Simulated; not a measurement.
Rows from a G0W0 calculation on SnH5CBr3N2 (CH(NH2)2SnBr3) (G0W0 on PBE, plane waves, PAW; 4×4×4 mesh, 222 empty bands, screening to 60 eV), in eV. Spin-orbit coupling is left out.

The structure was built from a prototype and need not be the compound's stable phase.

| row | k | band | start | Σx | Σc at the solution | Vxc |
| --- | --- | --- | --- | --- | --- | --- |
| A | (-0.500, -0.500, -0.500) | v2 | 1.215 | -19.361 | 2.932 | -15.624 |
| B | (-0.500, -0.500, -0.500) | c3 | 4.646 | -8.952 | -3.105 | -12.631 |
| C | (-0.500, -0.500, -0.500) | v3 | 1.154 | -19.526 | 3.009 | -15.688 |
| D | (-0.500, -0.500, -0.500) | c1 | 4.253 | -7.748 | -3.118 | -11.357 |
| E | (-0.500, -0.500, -0.500) | c2 | 4.454 | -8.251 | -3.111 | -11.882 |
| F | (-0.500, -0.500, -0.500) | v1 | 2.841 | -16.606 | 0.839 | -15.447 |

Work out each quasiparticle level and how far it moved.

The quasiparticle equation reads E = start + Σx + Σc(E) − Vxc.

| row | E (eV) | shift (eV) |
| --- | --- | --- |
| A | 0.409 | −0.805 |
| B | 5.220 | +0.574 |
| C | 0.325 | −0.829 |
| D | 4.744 | +0.491 |
| E | 4.974 | +0.520 |
| F | 2.522 | −0.319 |

The gap over the computed points goes from 1.41 eV to 2.22 eV.

Limits: not at the basis limit; no spin-orbit coupling.

Measured cost: 64 s on 1 × NVIDIA H100 80GB HBM3 (shared by up to 6 runs) with 3 threads of AMD EPYC 7R13 (Zen 3), shared host (G0W0, PBE, SnH5CBr3N2, 12 atoms, k-mesh 4×4×4, cutoff 420 eV, 222 empty bands, screening cutoff 60 eV, contour deformation).

[Runs of the session that timed out or met a known fault of the program may be left out.]

[Cells called generated may have been cut or substituted from an entry of the Crystallography Open Database or the Materials Project.]

[Hosts, paths, dates, database ids (printed as entryN), source tags and the programs' standing remarks are cut or masked in the printed files.]
